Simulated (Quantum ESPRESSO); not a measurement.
# SnO2(110), rutile, stepped through the number of trilayers, part 4 of 12

Wanted: a table for SnO2(110), rutile against the number of trilayers, and what can be fitted to it.

Quantum ESPRESSO 7.5; plane-wave DFT, PBE, GBRV ultrasoft pseudopotentials.

So far. Step 2 (Relaxing cell and ions of the reference):  The last row is no step: it is a fresh SCF in the final cell with a new plane-wave basis, +20 meV from the row before. Step 4 (Relaxing the ions, 2 trilayers): The relaxation lowers the energy by 113 meV an atom.

## Step 5: Self-consistent run, 2 trilayers

A run with the dipole correction and no field is the reference.

The input, m0.f0.in:

```
&control
  prefix = 'm0.f0'
  outdir = './out'
  pseudo_dir = './pseudo'
  calculation = 'scf'
  tprnfor = .true.
  tefield = .true.
  dipfield = .true.
/
&system
  ibrav = 0
  nat = 12
  ntyp = 2
  ecutwfc = 40
  ecutrho = 200
  occupations = 'fixed'
  edir = 3
  emaxpos = 0.97
  eopreg = 0.04
  eamp = 0.0
  nbnd = 56
/
&electrons
  conv_thr = 1e-09
  mixing_beta = 0.4
  electron_maxstep = 120
  mixing_mode = 'plain'
/
ATOMIC_SPECIES
  O   15.9990  o_pbe_v1.2.uspp.F.UPF
  Sn  118.7100  sn_pbe_v1.4.uspp.F.UPF
CELL_PARAMETERS angstrom
  3.23390932600000 0.00000000000000 0.00000000000000
  0.00000000000000 6.80079986300000 0.00000000000000
  0.00000000000000 0.00000000000000 21.96918709345541
ATOMIC_POSITIONS crystal
  O   0.000000000000 0.500000000000 0.352946554000
  Sn  0.000000000000 0.000000000000 0.434496834000
  Sn  0.500000000000 0.500000000000 0.406282289700
  O   0.500000000000 0.813580472800 0.417007973100
  O   0.500000000000 0.186419527200 0.417007973100
  O   0.000000000000 0.500000000000 0.474383697000
  O   0.000000000000 0.000000000000 0.525616303000
  Sn  0.000000000000 0.500000000000 0.565503166000
  Sn  0.500000000000 0.000000000000 0.593717710300
  O   0.500000000000 0.313580472800 0.582992026900
  O   0.500000000000 0.686419527200 0.582992026900
  O   0.000000000000 0.000000000000 0.647053446000
K_POINTS automatic
  4 4 1 0 0 0
```

Started as:

```sh
$ OMP_NUM_THREADS=1 mpirun -n 8 pw.x -nk 1 -in m0.f0.in > m0.f0.out
```

Output:

```text
[banner, memory and clock lines left out]
Program PWSCF v.7.5 starts
[citation notice left out]

[...]
bravais-lattice index     =            0
     lattice parameter (alat)  =       6.1112  a.u.
     unit-cell volume          =    3260.6067 (a.u.)^3
     number of atoms/cell      =           12
     number of atomic types    =            2
     number of electrons       =       104.00
     number of Kohn-Sham states=           56
     kinetic-energy cutoff     =      40.0000  Ry
     charge density cutoff     =     200.0000  Ry
     scf convergence threshold =      1.0E-09
     mixing beta               =       0.4000
     number of iterations used =            8  plain     mixing
     Exchange-correlation=  SLA  PW   PBX  PBC
                           (   1   4   3   4   0   0   0)

[...]
PseudoPot. # 1 for O  read from file:
     ./pseudo/o_pbe_v1.2.uspp.F.UPF
     Pseudo is Ultrasoft + core correction, Zval =  6.0
     Generated by new atomic code, or converted to UPF format
     Using radial grid of  737 points,  5 beta functions with:
                l(1) =   0
                l(2) =   0
                l(3) =   1
                l(4) =   1
                l(5) =   2
     Q(r) pseudized with  8 coefficients,  rinner =    0.900   0.900   0.900
                                                       0.900   0.900

     PseudoPot. # 2 for Sn read from file:
     ./pseudo/sn_pbe_v1.4.uspp.F.UPF
     Pseudo is Ultrasoft + core correction, Zval = 14.0
     Generated by new atomic code, or converted to UPF format
     Using radial grid of  891 points,  6 beta functions with:
                l(1) =   0
                l(2) =   0
                l(3) =   1
                l(4) =   1
                l(5) =   2
                l(6) =   2
     Q(r) pseudized with  8 coefficients,  rinner =    1.350   1.350   1.350
                                                       1.350   1.350

     atomic species   valence    mass     pseudopotential
     O                 6.00    15.99900     O ( 1.00)
     Sn               14.00   118.71000     Sn( 1.00)

     No symmetry found

[...]
number of k points=    10
[...]
Dense  grid:   155673 G-vectors     FFT dimensions: (  27,  60, 192)

     Smooth grid:   111449 G-vectors     FFT dimensions: (  25,  54, 180)

     Initial potential from superposition of free atoms

     starting charge      99.9998, renormalised to     104.0000

     negative rho (up, down):  7.365E-04 0.000E+00

     Adding external electric field

     Computed dipole along edir(3) :
        Dipole                0.0000 Ry au,          0.0000 Debye
        Dipole field          0.0000 Ry au,

        Potential amp.       -0.0000 Ry
        Total length         39.8551 bohr

     Starting wfcs are   68 randomized atomic wfcs

     per-process dynamical memory:    39.6 Mb

     Self-consistent Calculation

     iteration #  1     ecut=    40.00 Ry     beta= 0.40
     Davidson diagonalization with overlap
     ethr =  1.00E-02,  avg # of iterations =  2.0

     negative rho (up, down):  2.674E-04 0.000E+00

     Adding external electric field

     Computed dipole along edir(3) :
        Dipole                0.0014 Ry au,          0.0034 Debye
        Dipole field          0.0000 Ry au,

        Potential amp.       -0.0004 Ry
        Total length         39.8551 bohr

     total energy              =    -894.59704794 Ry
     estimated scf accuracy    <       3.61489382 Ry

     iteration #  2     ecut=    40.00 Ry     beta= 0.40
[...]
negative rho (up, down):  3.809E-04 0.000E+00

[...]
Dipole                0.0002 Ry au,          0.0006 Debye
[...]
total energy              =    -895.38214038 Ry
     estimated scf accuracy    <       0.44529356 Ry

     iteration #  3     ecut=    40.00 Ry     beta= 0.40
[...]
negative rho (up, down):  5.181E-04 0.000E+00

[...]
Dipole                0.0007 Ry au,          0.0018 Debye
[...]
total energy              =    -895.41835179 Ry
     estimated scf accuracy    <       0.10691809 Ry

     iteration #  4     ecut=    40.00 Ry     beta= 0.40
[...]
negative rho (up, down):  6.698E-04 0.000E+00

[...]
Dipole               -0.0000 Ry au,         -0.0001 Debye
[...]
total energy              =    -895.43077099 Ry
     estimated scf accuracy    <       0.02708618 Ry

     iteration #  5     ecut=    40.00 Ry     beta= 0.40
[...]
negative rho (up, down):  8.145E-04 0.000E+00

[...]
Dipole               -0.0002 Ry au,         -0.0004 Debye
[...]
total energy              =    -895.43277860 Ry
     estimated scf accuracy    <       0.00303180 Ry

     iteration #  6     ecut=    40.00 Ry     beta= 0.40
[...]
negative rho (up, down):  8.248E-04 0.000E+00

[...]
Dipole                0.0004 Ry au,          0.0009 Debye
[...]
total energy              =    -895.43341282 Ry
     estimated scf accuracy    <       0.00072221 Ry

[...]
iteration # 11     ecut=    40.00 Ry     beta= 0.40
[...]
negative rho (up, down):  8.564E-04 0.000E+00

[...]
Dipole               -0.0000 Ry au,         -0.0000 Debye
[...]
total energy              =    -895.43357252 Ry
     estimated scf accuracy    <       0.00000004 Ry

     iteration # 12     ecut=    40.00 Ry     beta= 0.40
[...]
negative rho (up, down):  8.574E-04 0.000E+00

[...]
Dipole                0.0000 Ry au,          0.0000 Debye
[...]
total energy              =    -895.43357253 Ry
     estimated scf accuracy    <          9.5E-09 Ry

     iteration # 13     ecut=    40.00 Ry     beta= 0.40
[...]
negative rho (up, down):  8.580E-04 0.000E+00

[...]
Dipole               -0.0000 Ry au,         -0.0000 Debye
[...]
total energy              =    -895.43357255 Ry
     estimated scf accuracy    <          2.0E-09 Ry

     iteration # 14     ecut=    40.00 Ry     beta= 0.40
[...]
negative rho (up, down):  8.589E-04 0.000E+00

[...]
Dipole                0.0000 Ry au,          0.0000 Debye
[...]
End of self-consistent calculation

          k = 0.0000 0.0000 0.0000 ( 13919 PWs)   bands (ev):

   -23.7524 -23.7438 -23.1899 -23.1758 -23.1471 -23.1442 -23.1293 -23.1284
   -23.0339 -23.0335 -22.8718 -22.7840 -22.3090 -22.2948 -22.2603 -22.2602
   -22.2338 -22.2311 -22.1074 -22.1074 -20.8582 -20.1406 -19.5784 -19.5415
   -19.3289 -18.6166 -18.1556 -18.0782  -9.8419  -8.4959  -7.8970  -6.1983
    -6.0395  -6.0236  -5.9176  -5.7476  -5.3244  -4.8487  -4.7656  -4.7140
    -4.3842  -4.1420  -4.1239  -4.0657  -3.8169  -3.2992  -3.2099  -3.1763
    -3.1463  -3.0107  -2.6926  -2.5018  -1.3474  -0.3424   1.5208   1.9692

          k = 0.0000 0.1189 0.0000 ( 13892 PWs)   bands (ev):

   -23.7391 -23.7324 -23.1884 -23.1777 -23.1539 -23.1511 -23.1287 -23.1281
   -23.0338 -23.0336 -22.8608 -22.7991 -22.3061 -22.2958 -22.2602 -22.2602
   -22.2332 -22.2314 -22.1080 -22.1080 -20.7836 -20.2285 -19.8600 -19.6512
   -18.9746 -18.6329 -18.0781 -18.0512  -9.6826  -8.5623  -8.1289  -6.9324
    -5.9312  -5.8571  -5.7002  -5.6837  -5.1670  -4.8829  -4.6817  -4.6450
    -4.6170  -4.0183  -4.0055  -3.9747  -3.9154  -3.3992  -3.1963  -3.1763
    -3.1516  -2.9979  -2.7189  -2.5855  -0.9634  -0.2261   1.4212   1.7943

[...]
highest occupied, lowest unoccupied level (ev):    -2.5003   -1.3474

!    total energy              =    -895.43357255 Ry
     estimated scf accuracy    <          1.7E-10 Ry

     The total energy is the sum of the following terms:
     one-electron contribution =   -6032.07122349 Ry
     hartree contribution      =    3052.15692298 Ry
     xc contribution           =    -230.94106693 Ry
     ewald contribution        =    2315.42179489 Ry
     electric field correction =       0.00000000 Ry

     convergence has been achieved in  14 iterations

     negative rho (up, down):  8.589E-04 0.000E+00

     Forces acting on atoms (cartesian axes, Ry/au):

     atom    1 type  1   force =     0.00000010    0.00000002   -0.00001016
     atom    2 type  2   force =    -0.00000029    0.00000040    0.00001140
     atom    3 type  2   force =     0.00000005   -0.00000046   -0.00000435
     atom    4 type  1   force =     0.00000006    0.00003682    0.00000495
     atom    5 type  1   force =     0.00000006   -0.00003675    0.00000510
     atom    6 type  1   force =     0.00000005   -0.00000001    0.00000987
     atom    7 type  1   force =     0.00000003    0.00000017   -0.00001182
     atom    8 type  2   force =    -0.00000041   -0.00000386   -0.00000459
     atom    9 type  2   force =     0.00000043    0.00000334    0.00000633
     atom   10 type  1   force =    -0.00000001    0.00003683   -0.00000698
     atom   11 type  1   force =     0.00000005   -0.00003670   -0.00000685
     atom   12 type  1   force =    -0.00000010    0.00000019    0.00000712

     Total force =     0.000079     Total SCF correction =     0.000027
     SCF correction compared to forces is large: reduce conv_thr to get better values

[...]
```

It took 34 s on 8 MPI ranks of Arm Neoverse V2, shared host; peak memory 0.89 GiB.

Numbers from this step:

```
dipole along the normal              : 0 e·Å
conduction bottom, on the run's zero : -1.347 eV
gap by band count                    : 1.153 eV
```

## Step 6: Electrostatic potential, 2 trilayers

plot_num = 11 writes the bare and Hartree potential, from which vacuum levels or, in a crystal, the mean potential are read.

The input, m0.f0.pot.in:

```
&inputpp
  prefix = 'm0.f0'
  outdir = './out'
  filplot = 'm0.f0.pot.dat'
  plot_num = 11
/
```

Started as:

```sh
$ OMP_NUM_THREADS=1 mpirun -n 8 pp.x -in m0.f0.pot.in > m0.f0.pot.out
```

Output:

```text
[banner, memory and clock lines left out]
Program POST-PROC v.7.5 starts

          URL

     ./out/m0.f0.save/

     IMPORTANT: XC functional enforced from input :
     Exchange-correlation= PBE
                           (   1   4   3   4   0   0   0)
     Any further DFT definition will be discarded
     Please, verify this is what you really want

     negative rho (up, down):  8.589E-04 0.000E+00

     Adding external electric field

     Computed dipole along edir(3) :
        Dipole                0.0000 Ry au,          0.0000 Debye
        Dipole field          0.0000 Ry au,

        Potential amp.       -0.0000 Ry
        Total length         39.8551 bohr

     Calling punch_plot, plot_num =  11

     Adding external electric field

     Computed dipole along edir(3) :
        Dipole                0.0000 Ry au,          0.0000 Debye
        Dipole field          0.0000 Ry au,

        Potential amp.       -0.0000 Ry
        Total length         39.8551 bohr

     Writing data to file  m0.f0.pot.dat
     Message from routine chdens:
     namelist plot not found or invalid, exiting
```

Wall time 0.93 s (8 MPI ranks); peak memory 0.1 GiB; 6.7 s of CPU time.

Numbers from this step:

- slope of the potential above: 7.60e-6 eV/Å
- upper vacuum line continued to the top atoms, over the valence top: 7.738 eV
- slope of the potential below: -5.25e-6 eV/Å
- lower vacuum line continued to the bottom atoms, over the valence top: 7.738 eV
- vacuum level at the upper face over the valence top of the mesh: 7.738 eV
- vacuum level at the lower face over the valence top of the mesh: 7.738 eV

Electrostatic potential energy of an electron, with the sawtooth; zero at the highest filled level of the SCF mesh. Potential energy, planar mean against z:

z (Å), potential energy, planar mean (eV) and a bar from the least value:
```
        0        7.7 ##############################
        1        7.7 ##############################
        2        7.7 ##############################
        3        7.7 ##############################
        4        7.7 ##############################
        5        7.7 ##############################
        6        7.7 ##############################
        7        7.0 #############################
        8        1.1 #####################
        9      -14.9 
       10       -3.9 ###############
       11        3.6 ########################
       12       -4.2 ##############
       13      -14.3 #
       14        1.2 #####################
       15        7.1 #############################
       16        7.7 ##############################
       17        7.7 ##############################
       18        7.7 ##############################
       19        7.7 ##############################
       20        7.7 ##############################
       21        7.7 ##############################
```

[end of part 4 of 12]

[Logs are printed without paths, hosts, clocks, repeated set-up lines and the standing remarks that a program may print on its own settings, such as how far it seeks lower states.]

[Hosts, paths, dates, database ids (printed as entryN), source tags and the programs' standing remarks are cut or masked in the printed files.]

[Maps of the electrostatic potential energy from the unnamed code leave out the sawtooth potential of an applied field or a dipole correction, so their vacuum need not be flat; planar profiles and work functions include it.]
